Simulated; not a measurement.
**Phonon-limited resistivity of SrNiPt in the AlB2 type**

The structure is hexagonal, space group P-6m2 (No. 187). Conventional cell: a = 4.188 Å, b = 4.188 Å, c = 4.377 Å, α = 90.00°, β = 90.00°, γ = 120.00°. Sr has 6 Pt at 3.26 Å and 6 Ni at 3.26 Å nearest. Nearest to Pt lie 3 Ni at 2.42 Å and 6 Sr at 3.26 Å. Nearest to Ni lie 3 Pt at 2.42 Å and 6 Sr at 3.26 Å. Farther neighbours are not listed.

```
method                                          : DFT PBE, scalar-relativistic, plane waves, PAW; PAW set soft_1
program                                         : unnamed code
settings of one run                             : cutoff 420 eV, 9×9×6 k-mesh, Methfessel-Paxton occupations, smearing width 0.2 eV, 12×12×12 scattering mesh, 3×3×2 q-mesh, PAW set soft 1
cost                                            : 9 runs, 15 min in all on 4 threads of Intel Xeon Platinum 8488C (Sapphire Rapids), shared host (the runs of this entry)
notes                                           : The structure was built from a prototype and need not be the compound’s stable phase. This run has no spin polarisation, although Ni can carry a moment. The program’s warnings: eigensolver not converged and phonon interpolation lacks quadrupole term. The resistivity is not converged: the component that moves most changes by 31 % between the two finest meshes at 300 K. No spin–orbit coupling, which matters for Pt. The structure is a hand-built model. In the run quoted no mode is imaginary at the wavevectors of the 3×3×2 mesh; wavevectors off that mesh are interpolated. [rest of the remark cut]
run                                             : PBE, q 3×3×2, k 9×9×6, scattering 12×12×12
coupling constant λ                             : 0.113
log mean phonon energy ħω_log                   : 14.8 meV
states at the Fermi level                       : 2.00 states/eV/spin/cell
resistivity at 300 K                            : 21.9, 21.9, 11.8 μΩ cm (xx, yy, zz)
Drude plasma energy                             : 1.60, 1.60, 1.94 eV (xx, yy, zz)
resistivity times mean free path                : 40.7, 40.7, 65.0 × 10⁻¹⁶ Ω m² (xx, yy, zz)
Hall coefficient at 300 K                       : -646, -646, -250 (field along x, y, z) × 10⁻¹¹ m³/C
change between its two finest scattering meshes : λ 62 %, resistivity at 300 K 31 %
time of that run                                : 5.2 min
```

On the last rung that gave a resistivity at the base settings (q 3×3×2, k 9×9×6, scattering 12×12×12), SrNiPt in the AlB2 type has λ = 0.11 and a phonon-limited resistivity of 18.5 μΩ cm at 300 K.

[Logs are printed without paths, hosts, clocks, repeated set-up lines and the standing remarks that a program may print on its own settings, such as how far it seeks lower states.]

[Hosts, paths, dates, database ids (printed as entryN), source tags and the programs' standing remarks are cut or masked in the printed files.]
